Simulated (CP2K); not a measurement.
# Near-edge X-ray absorption of chlorocyclopropane by TDDFT

Where do the core excitations of chlorocyclopropane lie (C K and Cl L₂,₃ edges), and which settings decide that?

Main program and level: CP2K 2026.2; linear-response TDDFT with core-valence separation, all-electron GAPW.

## 1. Set-up

Bond lengths: Cl1–C2 1.742 Å, C2–C3 1.499 Å, C2–C4 1.500 Å, C3–C4 1.504 Å, C2–H5 1.082 Å, C3–H6 1.083 Å, C3–H7 1.084 Å, C4–H8 1.083 Å, C4–H9 1.084 Å. Angles: Cl1–C2–C3 119.4°, Cl1–C2–C4 119.4°, Cl1–C2–H5 111.4°, C3–C2–C4 60.2°, C3–C2–H5 119.0°, C4–C2–H5 119.0°, C2–C3–C4 59.9°, C2–C3–H6 117.7°, C2–C3–H7 118.6°, C4–C3–H6 118.1°, C4–C3–H7 117.9°, H6–C3–H7 114.2°, C2–C4–C3 59.9°, C2–C4–H8 117.7°.

## 2. Geometry

The start structure is a rough guess, built from the bonding pattern.

The input, run.inp:

```
&GLOBAL
  PROJECT mol
  RUN_TYPE GEO_OPT
  PRINT_LEVEL LOW
  PREFERRED_DIAG_LIBRARY SCALAPACK
&END GLOBAL
&MOTION
  &GEO_OPT
    OPTIMIZER BFGS
    MAX_ITER 60
    MAX_FORCE 6.0E-4
    MAX_DR 6.0E-3
    RMS_DR 3.0E-3
  &END GEO_OPT
&END MOTION
&FORCE_EVAL
  &DFT
    BASIS_SET_FILE_NAME BASIS_MOLOPT_UZH
    POTENTIAL_FILE_NAME POTENTIAL_UZH
    CHARGE 0
    &MGRID
      CUTOFF 320
      REL_CUTOFF 40
    &END MGRID
    &SCF
      EPS_SCF 1.0E-6
      MAX_SCF 60
    &END SCF
    &XC
      &XC_FUNCTIONAL PBE
      &END XC_FUNCTIONAL
    &END XC
  &END DFT
  &SUBSYS
    &CELL
      ABC 11 11 11
      PERIODIC XYZ
    &END CELL
    &TOPOLOGY
      &CENTER_COORDINATES
      &END CENTER_COORDINATES
    &END TOPOLOGY
    &COORD
      Cl    2.169300   -0.062000   -0.670700
      C     0.748400   -0.042300    0.336800
      C    -0.498400   -0.727900   -0.136400
      C    -0.438400    0.773400   -0.081100
      H     1.007500   -0.091300    1.386100
      H    -1.102600   -1.241300    0.601900
      H    -0.492100   -1.200100   -1.111900
      H    -1.002000    1.277600    0.694700
      H    -0.391700    1.313900   -1.019300
    &END COORD
    &KIND Cl
      BASIS_SET TZV2P-MOLOPT-PBE-GTH-q7
      POTENTIAL GTH-PBE-q7
    &END KIND
    &KIND C
      BASIS_SET TZV2P-MOLOPT-PBE-GTH-q4
      POTENTIAL GTH-PBE-q4
    &END KIND
    &KIND H
      BASIS_SET TZV2P-MOLOPT-PBE-GTH-q1
      POTENTIAL GTH-PBE-q1
    &END KIND
  &END SUBSYS
&END FORCE_EVAL
```

Run with:

```bash
OMP_NUM_THREADS=2 cp2k.psmp -i run.inp -o run.out
```

Numbers of over 12 decimals in the logs are rounded to 6 here.

Output:

```text
 [... set-up and first SCF ...]
    14 DIIS/Diag.  0.20E-06    0.8     0.00000027       -34.9868688021 -8.17E-13
  *** SCF run converged in    14 steps ***
  Electronic density on regular grids:        -24.0000000001       -0.0000000001
  Core density on regular grids:               23.9999999981       -0.0000000019
  Total charge density on r-space grids:       -0.0000000020
  Total charge density g-space grids:          -0.0000000020
  Overlap energy of the core charge distribution:               1.98598e-06
[...]
Total charge density on r-space grids:       -0.0000000020
  Total charge density g-space grids:          -0.0000000020
  Overlap energy of the core charge distribution:               1.71135e-06
  Self energy of the core charge distribution:                -80.728342
  Core Hamiltonian energy:                                     22.736142
  Hartree energy:                                              32.932970
  Exchange-correlation energy:                                 -9.928407
  Total energy:                                               -34.987636
 ENERGY| Total FORCE_EVAL ( QS ) energy [hartree]            -34.987636
```

Elapsed: 51 s, on 2 threads of Arm Neoverse V2, shared host; peak memory 0.73 GiB; 82 s of CPU time.

The optimisation converged. Bond lengths (Å): Cl1–C2 1.774, C2–C3 1.503, C2–C4 1.503, C3–C4 1.520, C–H 1.088 to 1.090.

## 3. C K edge, PBEh(45%), aug-pc-1

One atom of each bonding pattern is excited: C2 (bonded to 2 C, Cl and H) and C3 (bonded to 2 C and 2 H), counted 2 times.

The input, run.inp:

```
&GLOBAL
  PROJECT mol
  RUN_TYPE ENERGY
  PRINT_LEVEL LOW
  PREFERRED_DIAG_LIBRARY SCALAPACK
&END GLOBAL
&FORCE_EVAL
  &DFT
    BASIS_SET_FILE_NAME EMSL_BASIS_SETS
    POTENTIAL_FILE_NAME POTENTIAL
    AUTO_BASIS RI_XAS MEDIUM
    CHARGE 0
    &MGRID
      CUTOFF 300
      REL_CUTOFF 50
      NGRIDS 5
    &END MGRID
    &QS
      METHOD GAPW
    &END QS
    &POISSON
      PERIODIC NONE
      PSOLVER WAVELET
    &END POISSON
    &SCF
      SCF_GUESS ATOMIC
      EPS_SCF 1.0E-07
      MAX_SCF 60
    &END SCF
    &XC
      &XC_FUNCTIONAL
        &HYB_GGA_XC_PBEH
          _BETA 0.45
        &END HYB_GGA_XC_PBEH
      &END XC_FUNCTIONAL
      &HF
        FRACTION 0.45
        &MEMORY
          MAX_MEMORY 4800
        &END MEMORY
      &END HF
    &END XC
    &XAS_TDP
      &DONOR_STATES
        DEFINE_EXCITED BY_INDEX
        ATOM_LIST 2 3
        STATE_TYPES 1s 1s
        N_SEARCH 8
        LOCALIZE
      &END DONOR_STATES
      TAMM_DANCOFF T
      N_EXCITED 30
      GRID C 150 200
      &KERNEL
        RI_REGION 3
        &XC_FUNCTIONAL
          &HYB_GGA_XC_PBEH
            _BETA 0.45
          &END HYB_GGA_XC_PBEH
        &END XC_FUNCTIONAL
        &EXACT_EXCHANGE
          FRACTION 0.45
        &END EXACT_EXCHANGE
      &END KERNEL
    &END XAS_TDP
    &LOCALIZE
    &END LOCALIZE
  &END DFT
  &SUBSYS
    &CELL
      ABC 12 12 12
      PERIODIC NONE
    &END CELL
    &TOPOLOGY
      &CENTER_COORDINATES
      &END CENTER_COORDINATES
    &END TOPOLOGY
    &COORD
      Cl    2.186150   -0.061341   -0.684837
      C     0.735635   -0.042527    0.336440
      C    -0.511360   -0.735655   -0.134836
      C    -0.451572    0.781603   -0.077362
      H     1.004068   -0.091972    1.389497
      H    -1.101650   -1.270324    0.608637
      H    -0.481372   -1.199276   -1.118989
      H    -0.999096    1.305379    0.705498
      H    -0.380803    1.314112   -1.024047
    &END COORD
    &KIND Cl
      BASIS_SET aug-pc-1
      POTENTIAL ALL
    &END KIND
    &KIND C
      BASIS_SET aug-pc-1
      POTENTIAL ALL
    &END KIND
    &KIND H
      BASIS_SET aug-pc-1
      POTENTIAL ALL
    &END KIND
  &END SUBSYS
&END FORCE_EVAL
```

Output:

```text
[banner, memory and clock lines left out]
 [... set-up lines ...]
 [... banner ...]
 TOTAL NUMBERS AND MAXIMUM NUMBERS
  Total number of            - Atomic kinds:                                   3
                             - Atoms:                                          9
                             - Shell sets:                                    57
                             - Shells:                                        63
                             - Primitive Cartesian functions:                103
                             - Cartesian basis functions:                    149
                             - Spherical basis functions:                    141
  Maximum angular momentum of the orbital basis functions:                     2
 SCF PARAMETERS         Density guess:                                    ATOMIC
                        max_scf:                                              60
                        max_scf_history:                                       0
                        max_diis:                                              4
                        eps_scf:                                        1.00E-07
                        eps_scf_history:                                0.00E+00
                        eps_diis:                                       1.00E-01
                        eps_eigval:                                     1.00E-05
                        level_shift [a.u.]:                             0.000000
                        Mixing method:                           DIRECT_P_MIXING
                        No outer SCF
 Extrapolation method: initial_guess
 Number of electrons:                                                         40
 Number of occupied orbitals:                                                 20
 Number of molecular orbitals:                                                20
 Number of orbital functions:                                                141
 Number of independent orbital functions:                                    141
 SCF WAVEFUNCTION OPTIMIZATION
  Step     Update method      Time    Convergence         Total energy    Change
     1 P_Mix/Diag. 0.40E+00    7.0     0.61783856      -578.2926144901 -5.78E+02
     2 P_Mix/Diag. 0.40E+00    2.0     0.38233172      -577.7183388663  5.74E-01
     3 P_Mix/Diag. 0.40E+00    2.0     0.23186061      -577.4663054776  2.52E-01
     4 P_Mix/Diag. 0.40E+00    1.9     0.13912568      -577.3502292111  1.16E-01
     5 P_Mix/Diag. 0.40E+00    1.8     0.08534703      -577.2935886541  5.66E-02
     6 DIIS/Diag.  0.46E-02    1.9     0.06900462      -577.2644134084  2.92E-02
     7 DIIS/Diag.  0.31E-03    2.0     0.00111075      -577.2277654288  3.66E-02
     8 DIIS/Diag.  0.18E-03    1.9     0.00020371      -577.2277659857 -5.57E-07
     9 DIIS/Diag.  0.83E-04    2.0     0.00010288      -577.2277660384 -5.26E-08
    10 DIIS/Diag.  0.20E-04    2.0     0.00002624      -577.2277660494 -1.10E-08
    11 DIIS/Diag.  0.60E-05    2.1     0.00000506      -577.2277660501 -6.80E-10
    12 DIIS/Diag.  0.24E-05    2.0     0.00000232      -577.2277660501 -5.10E-11
    13 DIIS/Diag.  0.69E-06    1.9     0.00000065      -577.2277660501 -6.14E-12
    14 DIIS/Diag.  0.25E-06    2.0     0.00000023      -577.2277660501 -6.82E-13
    15 DIIS/Diag.  0.47E-07    2.0     0.00000010      -577.2277660501  1.14E-13
  *** SCF run converged in    15 steps ***
  Electronic density on regular grids:        -27.6328493586       12.3671506414
  Core density on regular grids:               40.0000000000       -0.0000000000
  Hard and soft densities (Lebedev):         -221.1957047315     -208.8285545632
  Total Rho_soft + Rho1_hard - Rho1_soft      -39.9999995268
  Total charge density (r-space):               0.0000004732
  Total Rho_soft + Rho0_soft (g-space):        -0.0000001517
  Overlap energy of the core charge distribution:               4.83997e-06
  Self energy of the core charge distribution:               -293.233036
  Core Hamiltonian energy:                                   -285.149321
  Hartree energy:                                              91.326643
  Exchange-correlation energy:                                 -7.777036
  Hartree-Fock Exchange energy:                               -20.179038
  GAPW| Exc from hard and soft atomic rho1:                   -18.181065
  GAPW| local Eh = 1 center integrals:                        -44.034919
  Total energy:                                              -577.227766
  !===========================================================================!
  !                              XAS TDP                                      !
  !    Starting TDDFPT driven X-rays absorption spectroscopy calculations     !
  !===========================================================================!
  # Create and initialize the XAS_TDP environment
 LOCALIZE| The spread relative to a set of orbitals is computed
 LOCALIZE| Orbitals to be localized: Those with index between          1 and        8
 LOCALIZE| Spread defined by the Berry phase operator
 LOCALIZE| Optimal unitary transformation generated by Jacobi algorithm
  XAS_TDP| Reference calculation: Restricted Closed-Shell Kohn-Sham
  XAS_TDP| Tamm-Dancoff Approximation (TDA): On
  XAS_TDP| Transition Dipole Representation: VELOCITY
  XAS_TDP| EPS_PGF_XAS: 1.0E-05 (= EPS_PGF_ORB)
  XAS_TDP| EPS_FILTER: 1.0E-10
  XAS_TDP| Radial Grid(s) Info: Kind,  na,  nr
                                   C, 150, 200
  XAS_TDP| RI Region's Radius:  3.00 Ang
  XAS_TDP| XC Kernel Functional(s) used for the kernel:
 [... set-up lines ...]
  XAS_TDP| Exact Exchange Kernel: Yes
  EXACT_EXCHANGE| Scale: 0.450
  EXACT_EXCHANGE| Potential : Coulomb
  EXACT_EXCHANGE| EPS_SCREENING: 1.0E-08
  XAS_TDP| Overlap matrix occupation:  1.00
  # Localizing core orbitals for better identification
    Spread Functional     sum_in -w_i ln(|z_in|^2)    sum_in w_i(1-|z_in|^2)
                          sum_in w_i(1-|z_in|^2)/n
    Initial Spread (Berry) :                 5.3279574559        5.0008211610
                                             0.6251026451
    Localization by iterative Jacobi rotation
    Localization  for spin   1 converged in   7025 iterations
    Spread Functional     sum_in -w_i ln(|z_in|^2)    sum_in w_i(1-|z_in|^2)
                          sum_in w_i(1-|z_in|^2)/n
    Total Spread (Berry) :                   0.9824193751        0.9805806305
                                             0.1225725788
  # Diagonalize localized MOs wrt the KS matrix in the subspace of each excited
    atom for better donor state identification.
  # Assign the relevant subset of the    8  lowest energy MOs to excited atoms
                    Associated    Associated        Distance to   MO spread (Ang^2)
  Spin  MO index    atom index     atom kind    MO center (Ang)   -w_i ln(|z_ij|^2)
     1         2             2             C          6.772E-05           2.771E-02
     1         3             3             C          7.926E-05           2.773E-02
  # Integrating the xc kernel on the atomic grids ...
      Excited atom, natoms in RI_REGION:
                 2                    9
                 3                    9
  # Computing the RI 3-center Coulomb integrals ...
  # Computing the RI 3-center Exchange integrals for batch    1(/   1) of 2 atoms of kind: C
  # Start of calculations for donor state of type 1s for atom   2 of kind C
    The following localized MO(s) have been associated with the donor state(s)
    based on the overlap with the components of a minimal STO basis:
                                             Spin   MO index     overlap(sum)
                                                1          2          0.99299
    The next best overlap for spin 1 is 0.00000 for MO with index    1
    Mulliken population analysis retricted to the associated MO(s) yields:
                                                  Spin  MO index     charge
                                                     1         2      0.993
    Calculations done:
    First singlet XAS excitation energy (eV):                283.515998
  # Start of calculations for donor state of type 1s for atom   3 of kind C
    The following localized MO(s) have been associated with the donor state(s)
    based on the overlap with the components of a minimal STO basis:
                                             Spin   MO index     overlap(sum)
                                                1          3          0.99490
    The next best overlap for spin 1 is 0.00000 for MO with index    1
    Mulliken population analysis retricted to the associated MO(s) yields:
                                                  Spin  MO index     charge
                                                     1         3      0.995
    Calculations done:
    First singlet XAS excitation energy (eV):                284.013192
  !===========================================================================!
  !     End of TDDFPT driven X-rays absorption spectroscopy calculations      !
  !===========================================================================!
 ENERGY| Total FORCE_EVAL ( QS ) energy [hartree]           -577.227766
```

Run time: 47 s. Hardware: 2 threads; peak memory 1.4 GiB.

141 basis functions. The leading line of an atom is its first one with 35 % of the strongest within 2.5 eV of its lowest line over the strength cut. The first lines with a strength over 0.0015, states within 0.01 eV together:

```csv
atom,energy (eV),states,"strength, one atom"
"C2 (bonded to 2 C, Cl and H)",283.52,1,0.0548
,285.38,1,0.0108
,286.26,1,0.0425
,286.49,1,0.0016
,287.46,1,0.0076
,287.64,1,0.0043
,287.85,1,0.0035
"C3 (bonded to 2 C and 2 H), 2 alike",284.01,1,0.0132
,284.06,1,0.0120
,284.62,1,0.0164
,284.84,1,0.0063
,285.24,1,0.0178
,285.39,1,0.0025
,286.03,1,0.0033
```

On this uncorrected scale the thresholds (GW2X ionisation energy less its shift, from the run below) lie at C2 287.5 and C3 286.1 eV; lines above them are discretised continuum.

Broadened with Gaussians of full width 0.5 eV, alike atoms added (oscillator strength per eV; rows of zeros left out):

```csv
E (eV),sum,C2,C3
283.00,0.006,0.006,0.000
283.25,0.047,0.047,0.000
283.50,0.106,0.102,0.004
283.75,0.095,0.056,0.038
284.00,0.101,0.008,0.093
284.25,0.071,0.000,0.071
284.50,0.068,0.000,0.068
284.75,0.079,0.000,0.078
285.00,0.073,0.004,0.068
285.25,0.095,0.017,0.079
285.50,0.058,0.017,0.040
285.75,0.023,0.009,0.014
286.00,0.065,0.039,0.026
286.25,0.124,0.082,0.041
286.50,0.096,0.047,0.049
286.75,0.044,0.009,0.035
287.00,0.031,0.002,0.028
287.25,0.046,0.011,0.035
287.50,0.063,0.024,0.039
287.75,0.068,0.021,0.046
288.00,0.070,0.013,0.057
288.25,0.046,0.005,0.041
288.50,0.029,0.004,0.025
288.75,0.055,0.007,0.049
289.00,0.072,0.013,0.059
289.25,0.055,0.017,0.038
289.50,0.031,0.013,0.018
289.75,0.040,0.026,0.014
290.00,0.067,0.050,0.017
290.25,0.065,0.034,0.032
```

## 4. GW2X correction, C K edge

Changed: GW2X switched on. The orbitals of the earlier run with this functional and basis are copied in, so most of the SCF is skipped.

run.inp, as its differences from that of step 3:

```diff
@@ -25,3 +25,3 @@
     &SCF
-      SCF_GUESS ATOMIC
+      SCF_GUESS RESTART
       EPS_SCF 1.0E-07
@@ -64,2 +64,4 @@
       &END KERNEL
+      &GW2X
+      &END GW2X
     &END XAS_TDP
```

Output:

```text
 [... SCF ...]
 Total energy:                                              -577.227766
 [...]
  # Start of calculations for donor state of type 1s for atom   2 of kind C
    The following localized MO(s) have been associated with the donor state(s)
    based on the overlap with the components of a minimal STO basis:
                                             Spin   MO index     overlap(sum)
                                                1          2          0.99299
    The next best overlap for spin 1 is 0.00000 for MO with index    1
    Mulliken population analysis retricted to the associated MO(s) yields:
                                                  Spin  MO index     charge
                                                     1         2      0.993
    - GW2X correction for donor MO with spin  1 and MO index    2:
                             iteration                convergence (eV)
                                     1                       11.969281
                                     2                        1.808495
                                     3                        0.018654
                                     4                        0.000002
      Final GW2X shift for this donor MO (eV):   5.235546
    Calculations done:
    First singlet XAS excitation energy (eV):                288.751543
    Ionization potentials for XPS (GW2X):                    292.747005
  # Start of calculations for donor state of type 1s for atom   3 of kind C
    The following localized MO(s) have been associated with the donor state(s)
    based on the overlap with the components of a minimal STO basis:
                                             Spin   MO index     overlap(sum)
                                                1          3          0.99490
    The next best overlap for spin 1 is 0.00000 for MO with index    1
    Mulliken population analysis retricted to the associated MO(s) yields:
                                                  Spin  MO index     charge
                                                     1         3      0.995
    - GW2X correction for donor MO with spin  1 and MO index    3:
                             iteration                convergence (eV)
                                     1                       11.733880
                                     2                        1.602400
                                     3                        0.013843
                                     4                        0.000001
      Final GW2X shift for this donor MO (eV):   5.688878
    Calculations done:
    First singlet XAS excitation energy (eV):                289.702070
    Ionization potentials for XPS (GW2X):                    291.814014
  !===========================================================================!
  !     End of TDDFPT driven X-rays absorption spectroscopy calculations      !
  !===========================================================================!
 ENERGY| Total FORCE_EVAL ( QS ) energy [hartree]           -575.932934
```

Elapsed: 21 s, on 2 threads; peak memory 1.4 GiB.

The closing ENERGY line (-575.933 Ha) differs from the SCF total energy (-577.228 Ha); it is printed after the GW2X step and isn't used here.

Against PBEh(45%) in aug-pc-1, the leading lines move by +5.23 eV (C2, to 288.75) and +5.69 eV (C3, to 289.70).

```csv
atom,GW2X shift (eV),core ionisation energy (eV),leading line (eV),term value (eV)
C2,5.24,292.75,288.75,4.00
C3,5.69,291.81,289.70,2.11
```

(Continued in part 2 of 2.)

[Banner, clock and machine lines of the logs are left out without a mark of their own.]

[Logs are printed without paths, hosts, clocks, repeated set-up lines and the standing remarks that a program may print on its own settings, such as how far it seeks lower states.]

[Hosts, paths, dates, database ids (printed as entryN), source tags and the programs' standing remarks are cut or masked in the printed files.]
